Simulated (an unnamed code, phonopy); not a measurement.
# LiSc (hypothetical): zero-point energy against volume, fitted and tested on a withheld row

System: LiSc (hypothetical), 1 Sc and 1 Li in the cell, space group Pm-3m. From the study “LiSc (hypothetical, Pm-3m): phonons against volume”.

Method: DFT PBEsol, scalar-relativistic, plane waves, PAW (unnamed code). Settings shared by all rows: cutoff 420 eV.

The table, with one value held back:

| volume (Å³/atom) | zero-point energy (meV/atom) |
| --- | --- |
| 19.925 | 42.776 |
| 20.233 | 42.154 |
| 20.541 | 41.536 |
| 20.849 | 40.924 |
| 21.157 | ? |
| 21.568 | 39.518 |

Choose a law, fit it, and give the withheld zero-point energy (volume = 21.157 Å³/atom).

**Law.** The zero-point energy is half the sum of ħω, so with a mean Grüneisen parameter its logarithm is a straight line in u = ln(V/20.849). In symbols, ln E_zp = c0 + c1 u, with zero-point energy in meV/atom.

**Fit.** Least squares on 5 rows: the means are -0.01126 for u and 3.72248 for ln E_zp; the sums about the means are Sxx = 0.00369147 and Sxy = -0.00369402. So c1 = Sxy/Sxx = -1.00069 and c0 = 3.72248 − c1 × (-0.01126) = 3.71121.

| volume (Å³/atom) | u | ln E_zp | computed | fit | computed − fit |
| --- | --- | --- | --- | --- | --- |
| 19.925 | -0.045331 | 3.7560 | 42.776 | 42.8015 | -0.0255 |
| 20.233 | -0.029991 | 3.7413 | 42.154 | 42.1495 | 0.0045 |
| 20.541 | -0.014883 | 3.7266 | 41.536 | 41.5170 | 0.0190 |
| 20.849 | 0 | 3.7117 | 40.924 | 40.9033 | 0.0207 |
| 21.568 | 0.033905 | 3.6768 | 39.518 | 39.5388 | -0.0208 |

The slope gives a mean γ = −c1 = 1, weighted by frequency.

**Prediction.** At volume = 21.157 Å³/atom, u = 0.014665, the fit gives ln E_zp = 3.6965, so the law predicts 40.3074 meV/atom. The computed value is 40.317 meV/atom, 0.0096 above the prediction (under 0.1 % of it). The row lies between fitted rows, so this is an interpolation.

Wall times in the study that this comes from, which may hold more runs than are used here (unnamed code, PBEsol, LiSc, 2 atoms, cutoff 420 eV), all on 4 threads of Arm Neoverse N1, shared host:

| run | k-mesh | q-mesh | runs | wall time |
| --- | --- | --- | --- | --- |
| SCF | 6×6×6 | – | 1 | 0.53 s |
| cell relaxation | 6×6×6 | – | 1 | 2 s |
| cell relaxation | 12×12×12 | – | 3 | 3.6 to 4.6 s each |
| DFPT phonons | 12×12×12 | 4×4×4 | 6 | 4.6 to 5 min each |
| SCF | 12×12×12 | – | 6 | 1 to 1.4 s each |

[Hosts, paths, dates, database ids (printed as entryN), source tags and the programs' standing remarks are cut or masked in the printed files.]

[A step with changed settings may run another functional than the one named; its input shows which.]
